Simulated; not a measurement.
## SnS2 monolayer (2H): modes against biaxial strain in the plane of the sheet

Wanted: the shifts of the zone-centre modes of SnS2 monolayer (2H) with strain.

Calculated with an electronic-structure code; DFT PBE, scalar-relativistic, plane waves, PAW; PAW set soft_1.

## (1) The starting structure

The cell holds 3 atoms: 1 Sn and 2 S. Its edges and angles: a = 3.670 Å, b = 3.670 Å, c = 30.000 Å, α = 90.0°, β = 90.0°, γ = 120.0°. Vacuum lies along c. The height across the vacuum is the one that the program set for its solve, not the one typed.

## (2) A rough relaxation first

The start is far from rest, so a relaxation with loose tolerances brings it close first. The program lengthens the typed cell of 20.0 Å along the normal to 30.0 Å, as its cut-off of the electrostatics needs, and moves no atom.

The input, input.yaml:

```yaml
crystal:
  lattice:
    - [3.67, 0.0, 0.0]
    - [-1.835, 3.17831, 0.0]
    - [0.0, 0.0, 20.0]
  atoms:
    - { symbol: Sn, position: [0.333333, 0.666667, 0.5] }
    - { symbol: S, position: [0.666667, 0.333333, 0.5775] }
    - { symbol: S, position: [0.666667, 0.333333, 0.4225] }
  periodic: [true, true, false]
kpoints:
  mp_grid: { grid: [6, 6, 1] }
hamiltonian:
  xc: pbe
  pseudopotentials: { kind: paw, paw: { folder: soft_1 } }
scf:
  occupations: { method: gaussian, width: 0.1 }
output:
  forces: true
  stress: true
  eigenvalues: true
relax:
  adjacent_minimum: "off"
  f_tol: 0.05
  max_steps: 80
  cell: { stress_2d_tol: 0.02 }
```

Command:

```
dft run input.yaml --threads 4 --pin off --max-ram 16384MiB --backend cpu --events-out ev --progress --plain --runs-dir out
```

Numbers of over 12 decimals in the logs are rounded to 6 here.

The log of the run:

```text
[...]
F+E_penalty+E_count = -7828.68936915 eV   max|allowed force component| = 1.741e-3 eV/Å   (the final SCF, on the basis selected at the relaxed cell)
  cell:  # Å, volume = 339.7359 Å³
    - [3.616136, 0, 0]
    - [-1.808068, 3.131666, 0]
    - [0, 0, 30.0]
  atoms:
    - { symbol: Sn, position: [0.333333, 0.666667, 0.333333] }
    - { symbol: S, position: [0.666667, 0.333333, 0.387185] }
    - { symbol: S, position: [0.666667, 0.333333, 0.279481] }
[key lines of the parts left out:]
SCF converged after 7 iterations
Free energy (F): -7828.689369 eV
Fermi energy:    -6.035925 eV
P = ½ c Tr σ = -0.0037 N/m
```

Elapsed: 11 s, on 4 threads of Arm Neoverse V1, shared host; peak memory 0.55 GiB.

Relaxation path:

| step | energy less that of the first step (eV) | largest force component (eV/Å) | volume (Å³) |
| --- | --- | --- | --- |
| 1 | 0.0000 | 0.9538 | 349.93 |
| 2 | 0.1368 | 1.5252 | 337.37 |
| 3 | -0.0695 | 0.1926 | 342.63 |
| 4 | -0.0729 | 0.0449 | 341.60 |
| 5 | -0.0736 | 0.0082 | 340.07 |
| 6 | -0.0736 | 0.0017 | 339.74 |
| 7* | -0.0735 | 0.0017 | 339.74 |

Relaxation steps marked * repeat the geometry before them on a plane-wave basis chosen anew for their cell, so energy and pressure can jump there. Relaxation step 2 was tried and not accepted.

Forces are held to the 12 operations that the run works with; a distortion that breaks them can't arise in this run.

```csv
cell as run,before,after,change
a (Å),3.670,3.616,-1.5 %
b (Å),3.670,3.616,-1.5 %
```

The atoms that moved most (Å, along periodic axes as changes of fractional coordinates times the final cell, across vacuum about the mean position):

| atom | dx | dy | dz | length |
| --- | --- | --- | --- | --- |
| S2 | 0.000 | 0.000 | 0.066 | 0.066 |
| S3 | 0.000 | 0.000 | -0.066 | 0.066 |

Final coordinates:

```cif
data_structure
_symmetry_space_group_name_H-M 'P 1'
_symmetry_Int_Tables_number 1
_cell_length_a 3.6161
_cell_length_b 3.6161
_cell_length_c 30.0000
_cell_angle_alpha 90.000
_cell_angle_beta 90.000
_cell_angle_gamma 120.000
_cell_volume 339.74
loop_
_atom_site_label
_atom_site_type_symbol
_atom_site_fract_x
_atom_site_fract_y
_atom_site_fract_z
_atom_site_occupancy
Sn1 Sn 0.33333 0.66667 0.33333 1
S2 S 0.66667 0.33333 0.38719 1
S3 S 0.66667 0.33333 0.27948 1
```

Numbers from this step:

* gap on the k-mesh: 0.7806 eV
* area per atom: 3.775 Å²

The relaxation ends with a largest force component of 0.0017 eV/Å.

## (3) Relaxation

The cell and atoms are relaxed, since residual forces and stress would shift the frequencies.

The input, input.yaml:

```yaml
crystal:
  lattice:
    - [3.6161360097, 0.0, 0.0]
    - [-1.8080680049, 3.1316656479, 0.0]
    - [0.0, 0.0, 30.0]
  atoms:
    - { symbol: Sn, position: [0.3333333333, 0.6666666667, 0.3333333333] }
    - { symbol: S, position: [0.6666666667, 0.3333333333, 0.3871853485] }
    - { symbol: S, position: [0.6666666667, 0.3333333333, 0.2794813181] }
  periodic: [true, true, false]
kpoints:
  mp_grid: { grid: [9, 9, 1] }
hamiltonian:
  xc: pbe
  pseudopotentials: { kind: paw, paw: { folder: soft_1 } }
scf:
  occupations: { method: gaussian, width: 0.02 }
output:
  forces: true
  stress: true
  eigenvalues: true
  write_density: true
  write_potential: true
  elf: true
  volumetric_format: npy
relax:
  adjacent_minimum: "off"
  f_tol: 0.005
  max_steps: 80
  cell: { stress_2d_tol: 0.02 }
```

The log of the run:

```text
[...]
Crystal: 3 atoms, lattice volume = 339.736 Å³
Basis set: ecut = 420 eV, 6569 PW (Γ), exchange–correlation on 50×50×432 points (8 copies of the dense FFT grid, shifted against one another)
Bands: 17, of which v1, the nominal top of the filled ones, is band 13 counted from 1 (12 counted from 0)
Symmetry: 12 space group operations
[...]
k-points: 12 of 81 (time reversal used)
[...]
SCF iter   1: F=—  HF=-7829.348833 eV  |F-HF|=—  |Δ(HF+E_count)|=         —  Δρ=1.87e-2  dr2=2.27e0  ethr=3.10e-3  ⟨swp⟩=17.1  Hψ=2217  notcnv=0
[...]
SCF iter   9: F=-7828.700754 eV  HF=-7828.700754 eV  |F-HF|=5.73e-8  |Δ(HF+E_count)|=   2.82e-7  Δρ=3.87e-6  dr2=4.68e-8  ethr=3.85e-10  ⟨swp⟩=19.1  Hψ=2453  notcnv=0
SCF 1 converged in 9 iterations: F = -7828.700754 eV  dr2 = 4.68e-8
[...]
relax step   1: F+E_penalty+E_count = -7828.70075358 eV  Δ(F+E_penalty+E_count) = +0.000e0 eV  max|allowed force component| = 1.555e-3 eV/Å  Δτ_max = 0.0000 Å  P = -0.045 N/m  Ω = 339.736 Å³  fix = [c, alpha, beta]  reactions: c -0.000 N/m  (9 SCF iters, dr2 threshold 1.00e-7 eV, accepted)
Crystal: 3 atoms, lattice volume = 339.332 Å³
[...]
SCF iter   6: F=-7828.700748 eV  HF=-7828.700748 eV  |F-HF|=3.38e-10  |Δ(HF+E_count)|=  7.78e-10  Δρ=2.94e-7  dr2=3.47e-10  ethr=1.11e-11  ⟨swp⟩=14.2  Hψ=1856  notcnv=0
SCF 2 converged in 6 iterations: F = -7828.700748 eV  dr2 = 3.47e-10
relax step   2: F+E_penalty+E_count = -7828.70074841 eV  Δ(F+E_penalty+E_count) = +5.173e-6 eV  max|allowed force component| = 1.787e-2 eV/Å  Δτ_max = 0.0015 Å  P = +0.012 N/m  Ω = 339.332 Å³  energy of the carried Pulay correction = +6.098e-6 eV  fix = [c, alpha, beta]  (6 SCF iters, dr2 threshold 2.87e-9 eV, rejected (line search))
Crystal: 3 atoms, lattice volume = 339.540 Å³
[...]
SCF iter   7: F=-7828.700769 eV  HF=-7828.700769 eV  |F-HF|=2.00e-11  |Δ(HF+E_count)|=  9.09e-13  Δρ=1.79e-8  dr2=1.40e-12  ethr=1.00e-12  ⟨swp⟩=11.9  Hψ=1624  notcnv=0
SCF 3 converged in 7 iterations: F = -7828.700769 eV  dr2 = 1.40e-12
relax step   3: F+E_penalty+E_count = -7828.70076869 eV  Δ(F+E_penalty+E_count) = -1.510e-5 eV  max|allowed force component| = 1.504e-3 eV/Å  Δτ_max = 0.0001 Å  P = -0.013 N/m  Ω = 339.540 Å³  energy of the carried Pulay correction = +2.956e-6 eV  fix = [c, alpha, beta]  reactions: c -0.000 N/m  (7 SCF iters, accepted)
[...]
SCF iter  11: F=-7828.700766 eV  HF=-7828.700766 eV  |F-HF|=2.73e-11  |Δ(HF+E_count)|=  4.55e-12  Δρ=1.04e-8  dr2=1.07e-12  ethr=1.00e-12  ⟨swp⟩=6.8  Hψ=901  notcnv=0
SCF 4 converged in 11 iterations: F = -7828.700766 eV  dr2 = 1.07e-12
relax step   4: F+E_penalty+E_count = -7828.70076572 eV  Δ(F+E_penalty+E_count) = +2.966e-6 eV  max|allowed force component| = 1.504e-3 eV/Å  Δτ_max = 0.0000 Å  P = -0.013 N/m  Ω = 339.540 Å³  fix = [c, alpha, beta]  reactions: c -0.000 N/m  stress off target by 1.30e-2 N/m on what of the cell is left free  SCF on the basis re-selected at this cell (its energy is not comparable with the rows above)  (11 SCF iters)
[...]
SCF converged after 11 iterations
Free energy (F): -7828.700766 eV
[...]
Internal energy: -7828.700766 eV  (E = F + TS)
E sigma→0 (E₀):  -7828.700766 eV
Fermi energy:    -6.001108 eV
[...]
--- Forces (eV/Å), atoms counted from 1 ---
  atom   1  Sn    -0.00000000    -0.00000000    -0.00000000
  atom   2  S      0.00000000    -0.00000000     0.00150418
  atom   3  S      0.00000000    -0.00000000    -0.00150418
  max |Σ_I F_I| component: 1.11e-16 eV/Å
--- 2D stress c σ (N/m, compression-positive) ---
       -0.013035       0.000000       0.000000
        0.000000      -0.013035      -0.000000
        0.000000      -0.000000      -0.000000
  P = ½ c Tr σ = -0.0130 N/m
--- Band table (eV; the first three rows and the last of 12) ---
  k-point 0: bands = [... 9 lower, -7.1950, -7.1950, -6.4276, -6.4276, -5.3309, -1.8523, -1.3877, -1.3877]
  k-point 1: bands = [... 9 lower, -7.8287, -7.4165, -6.9874, -6.5098, -4.7394, -1.9434, -1.2907, -1.1397]
  k-point 2: bands = [... 9 lower, -8.4812, -7.8972, -7.2969, -6.7046, -4.5510, -2.6626, -0.7517, -0.7318]
  k-point 11: bands = [... 9 lower, -9.9444, -9.5569, -8.5772, -6.5753, -4.8069, -3.4659, 0.2633, 0.5294]
--- Relaxed structure (3 steps of the walk, 2 accepted, 1 SCFs on fresh bases) ---
[...]
cell:  # Å, volume = 339.5400 Å³
    - [3.615093, 2.885913993813476e-11, 0]
    - [-1.807547, 3.130763, 0]
    - [0, 0, 30.0]
  atoms:
    - { symbol: Sn, position: [0.333333, 0.666667, 0.333333] }
    - { symbol: S, position: [0.666667, 0.333333, 0.387189] }
    - { symbol: S, position: [0.666667, 0.333333, 0.279478] }
```

It took 12 s on 4 threads; peak memory 0.58 GiB; 45 s of CPU time.

Little changed from the start: no atom moved by 0.005 Å and no cell edge by 0.1 %.

Numbers from this step:

- gap on the k-mesh: 0.8536 eV
- area per atom: 3.773 Å²

ELF in the ac plane at fractional y = 0.333, with atoms of S within 0.2 Å of it. It is the smooth field of the valence electrons, not physical close to the nuclei.

Ten even steps from '0' (0.00) to '9' (0.84), each cell a mean:
```
00000000000000
00000000000000
00000000000000
00000000000000
00000000000000
00000000000000
00000000000000
00000000000000
00000000000000
00000000000000
00000000000000
00000000000000
00000001111100
20001478999875
62115899544899
33223455555555
43224577655676
62014899655899
10001357888764
00000000011000
00000000000000
00000000000000
00000000000000
00000000000000
```
Columns run along a (3.6 Å), rows up along c (30.0 Å). Atoms in or near the plane, at fractional coordinates: S at (0.67, 0.39), S at (0.67, 0.28).

Valence density in the ac plane at fractional y = 0.333, with atoms of S within 0.2 Å of it. It is the smooth field of the valence electrons, not physical close to the nuclei.

Values in units of 1e-1 e/Å³, 24 rows by 14 columns, each cell a mean:
```
0.0 0.0 0.0 0.0 0.0 0.0 0.0 0.0 0.0 0.0 0.0 0.0 0.0 0.0
0.0 0.0 0.0 0.0 0.0 0.0 0.0 0.0 0.0 0.0 0.0 0.0 0.0 0.0
0.0 0.0 0.0 0.0 0.0 0.0 0.0 0.0 0.0 0.0 0.0 0.0 0.0 0.0
0.0 0.0 0.0 0.0 0.0 0.0 0.0 0.0 0.0 0.0 0.0 0.0 0.0 0.0
0.0 0.0 0.0 0.0 0.0 0.0 0.0 0.0 0.0 0.0 0.0 0.0 0.0 0.0
0.0 0.0 0.0 0.0 0.0 0.0 0.0 0.0 0.0 0.0 0.0 0.0 0.0 0.0
0.0 0.0 0.0 0.0 0.0 0.0 0.0 0.0 0.0 0.0 0.0 0.0 0.0 0.0
0.0 0.0 0.0 0.0 0.0 0.0 0.0 0.0 0.0 0.0 0.0 0.0 0.0 0.0
0.0 0.0 0.0 0.0 0.0 0.0 0.0 0.0 0.0 0.0 0.0 0.0 0.0 0.0
0.0 0.0 0.0 0.0 0.0 0.0 0.0 0.0 0.0 0.0 0.0 0.0 0.0 0.0
0.0 0.0 0.0 0.0 0.0 0.0 0.0 0.0 0.0 0.0 0.0 0.0 0.0 0.0
0.0 0.0 0.0 0.0 0.0 0.0 0.0 0.0 0.0 0.0 0.0 0.0 0.0 0.0
0.0 0.0 0.0 0.0 0.0 0.0 0.0 0.0 0.0 0.0 0.0 0.0 0.0 0.0
0.3 0.2 0.1 0.1 0.2 0.4 0.8 1.4 2.0 2.3 2.2 1.6 1.0 0.6
1.9 1.0 0.7 0.9 1.5 3.2 6.5 9.5 9.2 7.4 8.3 9.9 7.9 4.5
2.4 2.4 2.5 2.5 2.4 2.6 3.3 4.2 4.9 5.1 5.1 4.5 3.6 2.8
2.4 2.1 2.1 2.2 2.3 2.9 4.2 5.6 6.3 6.3 6.3 6.0 4.7 3.4
1.6 0.9 0.6 0.7 1.3 2.8 5.8 8.5 8.5 7.2 7.9 9.0 7.0 3.9
0.2 0.1 0.1 0.1 0.1 0.3 0.5 0.7 1.0 1.2 1.1 0.8 0.6 0.3
0.0 0.0 0.0 0.0 0.0 0.0 0.0 0.0 0.0 0.0 0.0 0.0 0.0 0.0
0.0 0.0 0.0 0.0 0.0 0.0 0.0 0.0 0.0 0.0 0.0 0.0 0.0 0.0
0.0 0.0 0.0 0.0 0.0 0.0 0.0 0.0 0.0 0.0 0.0 0.0 0.0 0.0
0.0 0.0 0.0 0.0 0.0 0.0 0.0 0.0 0.0 0.0 0.0 0.0 0.0 0.0
0.0 0.0 0.0 0.0 0.0 0.0 0.0 0.0 0.0 0.0 0.0 0.0 0.0 0.0
```
Columns run along a (3.6 Å), rows up along c (30.0 Å). Atoms in or near the plane, at fractional coordinates: S at (0.67, 0.39), S at (0.67, 0.28).

Electrostatic potential energy in the ac plane at fractional y = 0.333, with atoms of S within 0.2 Å of it. With pseudopotentials it is smooth inside the atoms' cores, unlike the true potential.

Ten even steps from '_' (-31 eV) to '@' (0 eV), each cell a mean:
```
@@@@@@@@@@@@@@@@@@@@@@@@@@@@
@@@@@@@@@@@@@@@@@@@@@@@@@@@@
@@@@@@@@@@@@@@@@@@@@@@@@@@@@
@@@@@@@@@@@@@@@@@@@@@@@@@@@@
@@@@@@@@@@@@@@@@@@@@@@@@@@@@
@@@@@@@@@@@@@@@@@@@@@@@@@@@@
@@@@@@@@@@@@@@@@@@@@@@@@@@@@
@@@@@@@@@@@@@@@@@@@@@@@@@@@@
@@@@@@@@@@@@@@@@@@@@@@@@@@@@
@@@@@@@@@@@@@@@@@@@@@@@@@@@@
@@@@@@@@@@@@@@@@@@@@@@@@@@@@
@@@@@@@@@@@@@@@@@@@@@@@@@@@@
@@@@@@@@@@@@@@@@@@@@@@@@@@@@
@@@@@@@@@@@@@@@@%%%%%%@@@@@@
%%@@@@@@%%##==..________--**
##**++****####**++++++**####
####****######++======++**##
%%@@@@@@@@%%++::..____..--##
@@@@@@@@@@@@@@@@@@@@@@@@@@@@
@@@@@@@@@@@@@@@@@@@@@@@@@@@@
@@@@@@@@@@@@@@@@@@@@@@@@@@@@
@@@@@@@@@@@@@@@@@@@@@@@@@@@@
@@@@@@@@@@@@@@@@@@@@@@@@@@@@
@@@@@@@@@@@@@@@@@@@@@@@@@@@@
```
Columns run along a (3.6 Å; values clipped at the 3rd and 97th percentile), rows up along c (30.0 Å). Atoms in or near the plane, at fractional coordinates: S at (0.67, 0.39), S at (0.67, 0.28).

## (4) Tight relaxation

Phonons need small forces and stress, so the relaxation is finished with tight tolerances on 9×9×1 k points.

input.yaml, the sections that differ from step 3:

```yaml
crystal:
  lattice:
    - [3.6150934786, 0.0, 0.0]
    - [-1.8075467393, 3.1307627895, 0.0]
    - [0.0, 0.0, 30.0]
  atoms:
    - { symbol: Sn, position: [0.3333333333, 0.6666666667, 0.3333333333] }
    - { symbol: S, position: [0.6666666667, 0.3333333333, 0.3871887067] }
    - { symbol: S, position: [0.6666666667, 0.3333333333, 0.27947796] }
  periodic: [true, true, false]
scf:
  occupations: { method: fixed }
relax:
  adjacent_minimum: "off"
  f_tol: 0.001
  max_steps: 60
  cell: { stress_2d_tol: 0.002 }
# kpoints, hamiltonian, output: as in step 3
```

The log of the run:

```text
[...]
Crystal: 3 atoms, lattice volume = 339.540 Å³
Basis set: ecut = 420 eV, 6569 PW (Γ), exchange–correlation on 50×50×432 points (8 copies of the dense FFT grid, shifted against one another)
Bands: 17, of which v1, the nominal top of the filled ones, is band 13 counted from 1 (12 counted from 0)
Symmetry: 12 space group operations
[...]
k-points: 12 of 81 (time reversal used)
[...]
--- Relaxed structure (4 steps of the walk, 3 accepted, 1 SCFs on fresh bases) ---
[...]
cell:  # Å, volume = 339.4630 Å³
    - [3.614684, 0.0, 0.0]
    - [-1.807342, 3.130408, 0.0]
    - [0.0, 0.0, 30.0]
  atoms:
    - { symbol: Sn, position: [0.333333, 0.666667, 0.333333] }
    - { symbol: S, position: [0.666667, 0.333333, 0.387194] }
    - { symbol: S, position: [0.666667, 0.333333, 0.279473] }
[key lines of the parts left out:]
SCF converged after 10 iterations
Free energy (F): -7828.700767 eV
Fermi energy:    -6.426500 eV
P = ½ c Tr σ = -0.0013 N/m
```

It took 15 s on 4 threads; peak memory 0.58 GiB; 54 s of CPU time.

Little changed from the start: no atom moved by 0.005 Å and no cell edge by 0.1 %.

Numbers from this step:

```
gap on the k-mesh : 0.8530 eV
area per atom     : 3.772 Å²
```

ELF in the ac plane at fractional y = 0.333, with atoms of S within 0.2 Å of it. It is the smooth field of the valence electrons, not physical close to the nuclei.

Ten even steps from '0' (0.00) to '9' (0.84), each cell a mean:
```
00000000000000
00000000000000
00000000000000
00000000000000
00000000000000
00000000000000
00000000000000
00000000000000
00000000000000
00000000000000
00000000000000
00000000000000
00000001111100
20001478999875
62115899544899
33223455555555
43224577655676
62014899655899
10001357888764
00000000011000
00000000000000
00000000000000
00000000000000
00000000000000
```
Columns run along a (3.6 Å), rows up along c (30.0 Å). Atoms in or near the plane, at fractional coordinates: S at (0.67, 0.39), S at (0.67, 0.28).

Valence density in the ac plane at fractional y = 0.333, with atoms of S within 0.2 Å of it. It is the smooth field of the valence electrons, not physical close to the nuclei.

Values in units of 1e-1 e/Å³, 24 rows by 14 columns, each cell a mean:
```
0.0 0.0 0.0 0.0 0.0 0.0 0.0 0.0 0.0 0.0 0.0 0.0 0.0 0.0
0.0 0.0 0.0 0.0 0.0 0.0 0.0 0.0 0.0 0.0 0.0 0.0 0.0 0.0
0.0 0.0 0.0 0.0 0.0 0.0 0.0 0.0 0.0 0.0 0.0 0.0 0.0 0.0
0.0 0.0 0.0 0.0 0.0 0.0 0.0 0.0 0.0 0.0 0.0 0.0 0.0 0.0
0.0 0.0 0.0 0.0 0.0 0.0 0.0 0.0 0.0 0.0 0.0 0.0 0.0 0.0
0.0 0.0 0.0 0.0 0.0 0.0 0.0 0.0 0.0 0.0 0.0 0.0 0.0 0.0
0.0 0.0 0.0 0.0 0.0 0.0 0.0 0.0 0.0 0.0 0.0 0.0 0.0 0.0
0.0 0.0 0.0 0.0 0.0 0.0 0.0 0.0 0.0 0.0 0.0 0.0 0.0 0.0
0.0 0.0 0.0 0.0 0.0 0.0 0.0 0.0 0.0 0.0 0.0 0.0 0.0 0.0
0.0 0.0 0.0 0.0 0.0 0.0 0.0 0.0 0.0 0.0 0.0 0.0 0.0 0.0
0.0 0.0 0.0 0.0 0.0 0.0 0.0 0.0 0.0 0.0 0.0 0.0 0.0 0.0
0.0 0.0 0.0 0.0 0.0 0.0 0.0 0.0 0.0 0.0 0.0 0.0 0.0 0.0
0.0 0.0 0.0 0.0 0.0 0.0 0.0 0.0 0.0 0.0 0.0 0.0 0.0 0.0
0.3 0.2 0.1 0.1 0.2 0.4 0.8 1.4 2.0 2.3 2.2 1.6 1.0 0.6
1.9 1.0 0.7 0.9 1.5 3.2 6.5 9.5 9.2 7.4 8.3 9.9 7.9 4.5
2.4 2.4 2.5 2.5 2.4 2.6 3.3 4.2 4.9 5.1 5.0 4.5 3.6 2.8
2.4 2.1 2.1 2.2 2.3 2.9 4.2 5.6 6.3 6.3 6.3 6.0 4.7 3.4
1.6 0.9 0.6 0.7 1.3 2.8 5.8 8.5 8.5 7.2 7.9 9.0 7.0 3.9
0.2 0.1 0.1 0.1 0.1 0.3 0.5 0.7 1.0 1.2 1.1 0.8 0.6 0.3
0.0 0.0 0.0 0.0 0.0 0.0 0.0 0.0 0.0 0.0 0.0 0.0 0.0 0.0
0.0 0.0 0.0 0.0 0.0 0.0 0.0 0.0 0.0 0.0 0.0 0.0 0.0 0.0
0.0 0.0 0.0 0.0 0.0 0.0 0.0 0.0 0.0 0.0 0.0 0.0 0.0 0.0
0.0 0.0 0.0 0.0 0.0 0.0 0.0 0.0 0.0 0.0 0.0 0.0 0.0 0.0
0.0 0.0 0.0 0.0 0.0 0.0 0.0 0.0 0.0 0.0 0.0 0.0 0.0 0.0
```
Columns run along a (3.6 Å), rows up along c (30.0 Å). Atoms in or near the plane, at fractional coordinates: S at (0.67, 0.39), S at (0.67, 0.28).

Electrostatic potential energy in the ac plane at fractional y = 0.333, with atoms of S within 0.2 Å of it. With pseudopotentials it is smooth inside the atoms' cores, unlike the true potential.

Ten even steps from '0' (-31 eV) to '9' (0 eV), each cell a mean:
```
99999999999999
99999999999999
99999999999999
99999999999999
99999999999999
99999999999999
99999999999999
99999999999999
99999999999999
99999999999999
99999999999999
99999999999999
99999999999999
99999999888999
89998741000036
76566776555677
77667775444567
89999852100137
99999999999999
99999999999999
99999999999999
99999999999999
99999999999999
99999999999999
```
Columns run along a (3.6 Å; values clipped at the 3rd and 97th percentile), rows up along c (30.0 Å). Atoms in or near the plane, at fractional coordinates: S at (0.67, 0.39), S at (0.67, 0.28).

The largest force component left is 0.19 meV/Å, within the tolerances set.

(Part 1 of 2 ends here.)

[Logs are printed without paths, hosts, clocks, repeated set-up lines and the standing remarks that a program may print on its own settings, such as how far it seeks lower states.]

[Hosts, paths, dates, database ids (printed as entryN), source tags and the programs' standing remarks are cut or masked in the printed files.]
